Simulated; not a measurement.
# Simulated STM of Ru(0001)-(2x1)-Si surface alloy

Aim: Tersoff-Hamann images and vacuum spectra of Ru(0001)-(2x1)-Si surface alloy.

Main program and level: unnamed code; plane-wave DFT, PBE-D3(BJ), built-in PAW, in the first sound run; inputs show where later runs differ.

Report form: the programs' logs are mostly left out.

### Step 1. The structure

The cell holds 8 atoms: 7 Ru and 1 Si. Cell: a = 5.400 Å, b = 2.700 Å, c = 23.715 Å, α = 90.0°, β = 90.0°, γ = 60.0°. Vacuum lies along c.

### Step 2. Relaxation

The structure is relaxed first, because levels and dipoles at a surface follow the positions of the outer atoms.

input.yaml reads:

```yaml
crystal:
  lattice:
    - [5.4, 0.0, 0.0]
    - [1.35, 2.3382685902, 0.0]
    - [0.0, 0.0, 23.7152]
  atoms:
    - { symbol: Ru, position: [0.33333333, 0.66666667, 0.3584199163] }
    - { symbol: Ru, position: [0.83333333, 0.66666667, 0.3584199163] }
    - { symbol: Ru, position: [0.0, 0.0, 0.4485899339] }
    - { symbol: Ru, position: [0.5, 0.0, 0.4485899339] }
    - { symbol: Ru, position: [0.33333333, 0.66666667, 0.5387599514] }
    - { symbol: Ru, position: [0.83333333, 0.66666667, 0.5387599514] }
    - { symbol: Ru, position: [0.0, 0.0, 0.628929969] }
    - { symbol: Si, position: [0.5, 0.0, 0.6415800837] }
kpoints:
  mp_grid: { grid: [6, 12, 1] }
hamiltonian:
  xc: pbe
  dispersion: d3bj
scf:
  occupations: { method: fermi_dirac, width: 0.1 }
  convergence: { dr2_threshold: 1.0e-08 }
efield:
  axis: 3
  dipole_correction: true
  ramp_position: 0.97
  ramp_width: 0.06
relax:
  f_tol: 0.015
  max_steps: 90
  constraints: [{ sites: [0, 1, 2, 3] }]
output:
  write_potential: true
  write_density: true
  volumetric_format: npy
```

Started as:

```
dft run input.yaml --threads 2 --pin off --max-ram 3072MiB --backend cpu --events-out ev --progress --plain --runs-dir out
```

Elapsed: 45 s, on 2 threads of AMD EPYC 9R45, shared host; peak memory 0.81 GiB; 90 s of CPU time.

Step by step:

```
step  energy less that of the first step (eV)  largest force component (eV/Å)
   1                                   0.0000                          1.5874
   2                                  -0.2861                          1.0383
   3                                  -0.4093                          0.1457
   4                                  -0.4143                          0.0439
   5                                  -0.4146                          0.0477
   6                                  -0.4150                          0.0090
```

Forces are held to the 2 operations that the run works with; a distortion that breaks them can't arise in this run.

The atoms that moved most (Å):

```
atom      dx      dy      dz  length
 Si8  -0.006   0.003  -0.419   0.419
 Ru7   0.055  -0.032   0.012   0.065
 Ru5  -0.021   0.012  -0.034   0.042
 Ru6  -0.004   0.002  -0.011   0.012
```

This step gave:

```yaml
energy_at_zero_smearing: -41787.3353 eV
work_function_upper_face: 4.598 eV
work_function_lower_face: 5.131 eV
dipole_along_the_normal: 0.03723 e·Å
step_between_the_vacuum_levels: -0.5336 eV
```

The relaxation took 6 steps and lowered the energy by 0.42 eV; the largest force on the free atoms ends at 0.0090 eV/Å.

The work function of the upper face is 4.60 eV.

### Step 3. Band densities for the images

This step: plane-wave DFT, PBE-D3(BJ), built-in PAW; Tersoff-Hamann images.

In the Tersoff-Hamann model the current follows the density of the states between the Fermi level and the bias, at the tip's place. That density is a faint tail, so the mesh is dense, empty bands are added and converged tightly, and narrow windows give the spectrum.

input.yaml reads:

```yaml
crystal:
  lattice:
    - [5.4, 0.0, 0.0]
    - [1.35, 2.3382685902, 0.0]
    - [0.0, 0.0, 23.7152]
  atoms:
    - { symbol: Ru, position: [0.33333333, 0.66666667, 0.3584199163] }
    - { symbol: Ru, position: [0.83333333, 0.66666667, 0.3584199163] }
    - { symbol: Ru, position: [0.0, 0.0, 0.4485899339] }
    - { symbol: Ru, position: [0.5, 0.0, 0.4485899339] }
    - { symbol: Ru, position: [0.3280258024, 0.6719741976, 0.5373359229] }
    - { symbol: Ru, position: [0.8323601423, 0.6676398577, 0.5382946882] }
    - { symbol: Ru, position: [0.0136042899, -0.0136042899, 0.6294506353] }
    - { symbol: Si, position: [0.4985827934, 0.0014172066, 0.623924062] }
kpoints:
  mp_grid: { grid: [12, 24, 1] }
hamiltonian:
  xc: pbe
  dispersion: d3bj
scf:
  occupations: { method: fermi_dirac, width: 0.05 }
  convergence: { dr2_threshold: 1.0e-09 }
  n_extra_bands: 18
efield:
  axis: 3
  dipole_correction: true
  ramp_position: 0.97
  ramp_width: 0.06
output:
  band_densities:
    - { e_range: [-0.2, 0] }
    - { e_range: [-0.7, 0] }
    - { e_range: [-1.5, 0] }
    - { e_range: [0, 0.2] }
    - { e_range: [0, 0.7] }
    - { e_range: [0, 1.5] }
    - { e_range: [-2.0, -1.8] }
    - { e_range: [-1.8, -1.6] }
    - { e_range: [-1.6, -1.4] }
    - { e_range: [-1.4, -1.2] }
    - { e_range: [-1.2, -1.0] }
    - { e_range: [-1.0, -0.8] }
    - { e_range: [-0.8, -0.6] }
    - { e_range: [-0.6, -0.4] }
    - { e_range: [-0.4, -0.2] }
    - { e_range: [0.2, 0.4] }
    - { e_range: [0.4, 0.6] }
    - { e_range: [0.6, 0.8] }
    - { e_range: [0.8, 1.0] }
    - { e_range: [1.0, 1.2] }
    - { e_range: [1.2, 1.4] }
    - { e_range: [1.4, 1.6] }
    - { e_range: [1.6, 1.8] }
    - { e_range: [1.8, 2.0] }
  band_residual_tolerance: 0.0001
  dos: { projected: true, e_range: [-5, 4] }
  write_potential: true
  write_density: true
  volumetric_format: npy
```

It took 54 s on 2 threads; peak memory 2.1 GiB; 1.8 min of CPU time.

Numbers from this step:

- energy at zero smearing: -41787.3131 eV
- work function, upper face: 4.576 eV
- work function, lower face: 5.133 eV
- dipole along the normal: 0.03886 e·Å
- decay constant at -0.2 V: 1.161 Å⁻¹
- decay constant at -0.7 V: 1.177 Å⁻¹
- decay constant at -1.5 V: 1.199 Å⁻¹
- decay constant at +0.2 V: 1.094 Å⁻¹
- decay constant at +0.7 V: 1.097 Å⁻¹
- decay constant at +1.5 V: 1.079 Å⁻¹
- step between the vacuum levels: -0.5569 eV

Tip height over the top atom over a1 and a2. Constant current at the density 5.629e-05 e/Å^3, sample bias +0.2 V.

Values in Å, 12 rows by 16 columns, each cell a mean:
```
3.64 3.63 3.60 3.55 3.49 3.43 3.38 3.35 3.34 3.35 3.39 3.43 3.50 3.55 3.60 3.63
3.63 3.63 3.60 3.56 3.49 3.43 3.38 3.34 3.33 3.35 3.39 3.43 3.49 3.54 3.59 3.62
3.63 3.62 3.60 3.56 3.49 3.43 3.38 3.34 3.33 3.35 3.39 3.43 3.49 3.54 3.58 3.61
3.62 3.61 3.59 3.55 3.49 3.43 3.38 3.34 3.33 3.35 3.39 3.43 3.49 3.54 3.58 3.60
3.61 3.61 3.58 3.55 3.49 3.43 3.38 3.34 3.33 3.35 3.39 3.43 3.49 3.54 3.57 3.60
3.61 3.60 3.58 3.54 3.49 3.43 3.38 3.34 3.32 3.34 3.39 3.44 3.50 3.54 3.58 3.60
3.61 3.60 3.57 3.54 3.48 3.43 3.38 3.34 3.33 3.34 3.39 3.44 3.50 3.55 3.58 3.60
3.61 3.60 3.57 3.53 3.48 3.43 3.38 3.34 3.33 3.34 3.39 3.44 3.51 3.56 3.59 3.61
3.62 3.60 3.57 3.53 3.47 3.42 3.38 3.34 3.33 3.35 3.39 3.44 3.51 3.56 3.60 3.62
3.63 3.61 3.58 3.54 3.47 3.42 3.38 3.35 3.33 3.35 3.39 3.44 3.51 3.56 3.60 3.63
3.64 3.62 3.59 3.54 3.48 3.42 3.38 3.35 3.34 3.35 3.39 3.44 3.51 3.56 3.60 3.63
3.64 3.63 3.59 3.55 3.48 3.43 3.38 3.35 3.34 3.35 3.39 3.43 3.50 3.56 3.60 3.63
```
Columns: a1 from 0 to 0.95; rows upwards: a2 from 0 to 0.95.

Tip height over the top atom over a1 and a2. Constant current at the density 1.993e-04 e/Å^3, sample bias +0.7 V.

Values in Å, 12 rows by 16 columns, each cell a mean:
```
3.67 3.66 3.63 3.58 3.49 3.41 3.32 3.26 3.24 3.27 3.33 3.40 3.49 3.57 3.62 3.66
3.67 3.66 3.63 3.58 3.50 3.41 3.32 3.26 3.24 3.27 3.33 3.40 3.49 3.56 3.61 3.65
3.66 3.66 3.63 3.58 3.50 3.41 3.33 3.26 3.24 3.27 3.33 3.40 3.49 3.55 3.61 3.65
3.66 3.65 3.62 3.58 3.50 3.41 3.33 3.26 3.23 3.27 3.33 3.40 3.49 3.55 3.60 3.64
3.65 3.64 3.62 3.57 3.49 3.41 3.33 3.26 3.23 3.26 3.33 3.41 3.49 3.55 3.60 3.63
3.65 3.64 3.61 3.57 3.49 3.41 3.33 3.26 3.23 3.26 3.33 3.41 3.50 3.56 3.60 3.63
3.65 3.64 3.61 3.56 3.48 3.41 3.32 3.26 3.23 3.26 3.33 3.41 3.50 3.57 3.61 3.64
3.65 3.64 3.61 3.56 3.48 3.40 3.32 3.26 3.23 3.26 3.33 3.42 3.51 3.57 3.62 3.65
3.66 3.64 3.61 3.56 3.48 3.40 3.32 3.26 3.24 3.26 3.33 3.42 3.51 3.58 3.62 3.65
3.67 3.65 3.61 3.56 3.48 3.40 3.32 3.26 3.24 3.27 3.33 3.41 3.51 3.58 3.63 3.66
3.67 3.66 3.62 3.57 3.48 3.40 3.32 3.26 3.24 3.27 3.33 3.41 3.51 3.58 3.63 3.66
3.68 3.66 3.63 3.57 3.49 3.40 3.32 3.26 3.24 3.27 3.33 3.41 3.50 3.57 3.63 3.66
```
Columns: a1 from 0 to 0.95; rows upwards: a2 from 0 to 0.95.

Tip height over the top atom over a1 and a2. Constant current at the density 3.783e-05 e/Å^3, sample bias -0.2 V.

Values in Å, 12 rows by 16 columns, each cell a mean:
```
3.71 3.69 3.64 3.57 3.46 3.33 3.21 3.13 3.13 3.19 3.29 3.40 3.51 3.59 3.66 3.69
3.70 3.69 3.64 3.58 3.46 3.34 3.22 3.13 3.13 3.19 3.29 3.40 3.51 3.59 3.65 3.69
3.69 3.68 3.64 3.58 3.47 3.35 3.23 3.14 3.12 3.19 3.29 3.40 3.51 3.58 3.64 3.68
3.69 3.67 3.63 3.57 3.47 3.35 3.23 3.14 3.12 3.19 3.29 3.40 3.51 3.58 3.64 3.67
3.68 3.66 3.63 3.56 3.46 3.35 3.23 3.14 3.12 3.19 3.29 3.40 3.51 3.58 3.64 3.67
3.68 3.66 3.62 3.56 3.45 3.34 3.23 3.14 3.12 3.19 3.30 3.41 3.52 3.59 3.64 3.67
3.68 3.65 3.61 3.55 3.44 3.33 3.22 3.14 3.12 3.19 3.30 3.41 3.52 3.59 3.65 3.67
3.68 3.66 3.61 3.54 3.43 3.33 3.22 3.14 3.12 3.19 3.30 3.41 3.53 3.60 3.65 3.68
3.69 3.66 3.61 3.54 3.43 3.32 3.21 3.13 3.12 3.19 3.30 3.41 3.53 3.61 3.66 3.69
3.70 3.67 3.62 3.55 3.43 3.32 3.21 3.13 3.13 3.19 3.30 3.41 3.53 3.61 3.66 3.69
3.70 3.68 3.63 3.56 3.44 3.32 3.21 3.13 3.13 3.19 3.29 3.41 3.52 3.61 3.66 3.70
3.71 3.69 3.64 3.56 3.45 3.33 3.21 3.13 3.13 3.19 3.29 3.40 3.52 3.60 3.66 3.70
```
Columns: a1 from 0 to 0.95; rows upwards: a2 from 0 to 0.95.

Tip height over the top atom over a1 and a2. Constant current at the density 1.000e-04 e/Å^3, sample bias -0.7 V.

Ten even steps from '0' (3.22 Å) to '9' (3.68 Å):
```
99987653100001356789
99987653100001356789
99987653100001356789
99987653100001356789
99987653100001356789
99987653100001356789
99987653100002356789
99987653100002356789
99987653100002356789
99987653100002356789
99987653100002356789
99987653100002356789
99987643100002356789
99987643100002356889
99987643100002356889
99987643100002356899
99987643100002356899
99987643100002356899
99987643100002356899
99987653100001356899
```
Columns: a1 from 0 to 0.95; rows upwards: a2 from 0 to 0.95.

Density over a1 and a2. Constant height 3.5 Å over the top atom, sample bias -0.2 V.

Values in units of 1e-5 e/Å³, 12 rows by 16 columns, each cell a mean:
```
6.3 6.0 5.4 4.5 3.4 2.7 2.1 1.8 1.8 2.0 2.4 3.0 3.9 4.7 5.5 6.0
6.2 6.0 5.4 4.6 3.5 2.7 2.1 1.8 1.8 2.0 2.4 3.0 3.9 4.6 5.4 5.9
6.1 5.9 5.3 4.6 3.5 2.7 2.2 1.8 1.8 2.0 2.4 3.0 3.8 4.6 5.3 5.8
5.9 5.7 5.2 4.5 3.5 2.7 2.2 1.8 1.8 2.0 2.5 3.0 3.8 4.6 5.2 5.7
5.8 5.6 5.1 4.4 3.5 2.7 2.2 1.8 1.8 2.0 2.5 3.1 3.9 4.6 5.2 5.6
5.7 5.5 5.0 4.3 3.4 2.7 2.2 1.8 1.8 2.0 2.5 3.1 3.9 4.6 5.2 5.6
5.7 5.4 4.9 4.2 3.3 2.7 2.1 1.8 1.8 2.0 2.5 3.1 4.0 4.7 5.3 5.7
5.8 5.5 4.9 4.2 3.3 2.6 2.1 1.8 1.8 2.0 2.5 3.1 4.0 4.8 5.4 5.8
6.0 5.6 4.9 4.2 3.3 2.6 2.1 1.8 1.8 2.0 2.5 3.1 4.0 4.8 5.5 5.9
6.1 5.7 5.1 4.2 3.3 2.6 2.1 1.8 1.8 2.0 2.5 3.1 4.0 4.9 5.6 6.1
6.2 5.9 5.2 4.3 3.3 2.6 2.1 1.8 1.8 2.0 2.5 3.1 4.0 4.9 5.6 6.1
6.3 6.0 5.3 4.4 3.4 2.6 2.1 1.8 1.8 2.0 2.5 3.1 4.0 4.8 5.6 6.1
```
Columns: a1 from 0 to 0.95; rows upwards: a2 from 0 to 0.95.

The local density of states 4 A over the top atom by energy, zero at the Fermi level; values in e/(Å³ eV):

```
energy (eV)  mean over the cell  over Si (atom 8)  over Ru (atom 7)
      -1.90              9.7e-6            9.8e-6            8.5e-6
      -1.70              9.1e-6            8.1e-6            9.1e-6
      -1.50              3.1e-5            2.6e-5            3.5e-5
      -1.30              1.3e-5            9.1e-6            1.8e-5
      -1.10              6.3e-6            4.5e-6            8.3e-6
      -0.90              6.6e-6            5.5e-6            7.5e-6
      -0.70              1.9e-5            1.1e-5            2.5e-5
      -0.50              2.7e-5            1.8e-5            3.6e-5
      -0.30              5.7e-5            3.8e-5            7.8e-5
      -0.10              6.0e-5            3.1e-5            9.3e-5
       0.10              9.5e-5            7.1e-5            1.2e-4
       0.30              1.0e-4            7.4e-5            1.3e-4
       0.50              1.2e-4            5.4e-5            1.8e-4
       0.70              4.5e-5            1.9e-5            7.7e-5
       0.90              2.7e-5            1.5e-5            4.2e-5
       1.10              3.4e-5            2.1e-5            5.3e-5
       1.30              7.9e-5            4.8e-5            1.2e-4
       1.50              1.2e-4            8.0e-5            1.7e-4
       1.70              8.6e-5            5.5e-5            1.2e-4
       1.90              1.3e-4            1.1e-4            1.6e-4
```

States from -1.5 to 0 eV. Table of planar mean of the window's density by height over the top atom:

```
height over the top atom (Å)  planar mean of the window's density (e/Å³)
                        1.50                                      0.0141
                        1.75                                     0.00807
                        2.00                                     0.00455
                        2.25                                     0.00255
                        2.50                                     0.00143
                        2.75                                      8.0e-4
                        3.00                                      4.5e-4
                        3.25                                      2.5e-4
                        3.50                                      1.4e-4
                        3.75                                      7.6e-5
                        4.00                                      4.2e-5
                        4.25                                      2.3e-5
                        4.50                                      1.2e-5
                        4.75                                      6.8e-6
                        5.00                                      3.7e-6
                        5.25                                      2.0e-6
                        5.50                                      1.1e-6
                        5.75                                      5.9e-7
                        6.00                                      3.2e-7
                        6.25                                      1.7e-7
                        6.50                                      9.5e-8
                        6.75                                      5.2e-8
                        7.00                                      2.8e-8
```

Projected DOS per atom over height of the atomic layer and energy from the Fermi level. Layers: Ru2 Ru2 Ru2 SiRu from below.

Ten even steps from '0' (0.17 states/eV) to '9' (2.32 states/eV), each cell a mean:
```
0000
0001
0001
0001
1011
2231
6862
5542
6542
5333
4224
6244
6343
7444
9655
7553
6673
3454
4442
5563
4432
4531
```
Columns: height of the atomic layer (Å) from 8.5 to 14.9; rows upwards: energy from the Fermi level (eV) from -4.97 to 3.92.

Band density in the ca plane at fractional y = 0.000, with atoms of Ru and Si within 0.2 Å of it.

Ten steps, logarithmic in the rise over the least value, from '0' (0.00 Å⁻³) to '9' (0.23 Å⁻³), each cell a mean:
```
00112232223567763122214788775321000000000000
00122334322355542234322467643210000000000000
00123345431223322345421234432110000000000000
00123345431122212355431122221100000000000000
00112334422244432244322112211000000000000000
00112223322466652122211111221000000000000000
00112222223567763111111101221000000000000000
00112222222467763111111111121000000000000000
00122334332345542233322111111000000000000000
00123445542123321244421122211000000000000000
00123446642122211245421234322110000000000000
00123345532234431245421367543210000000000000
00122233322466652123313688775321000000000000
00112222223577763112115899986421000000000000
```
Columns run along c (16.0 Å, from fractional 0.24 to 0.92 of the cell), rows up along a (5.4 Å). Atoms in or near the plane, at fractional coordinates: Ru at (0.45, 0.00), Ru at (0.45, 0.50), Ru at (0.63, 0.01), Si at (0.62, 0.50).

[end of part 1 of 2]

[Logs are printed without paths, hosts, clocks, repeated set-up lines and the standing remarks that a program may print on its own settings, such as how far it seeks lower states.]

[Hosts, paths, dates, database ids (printed as entryN), source tags and the programs' standing remarks are cut or masked in the printed files.]
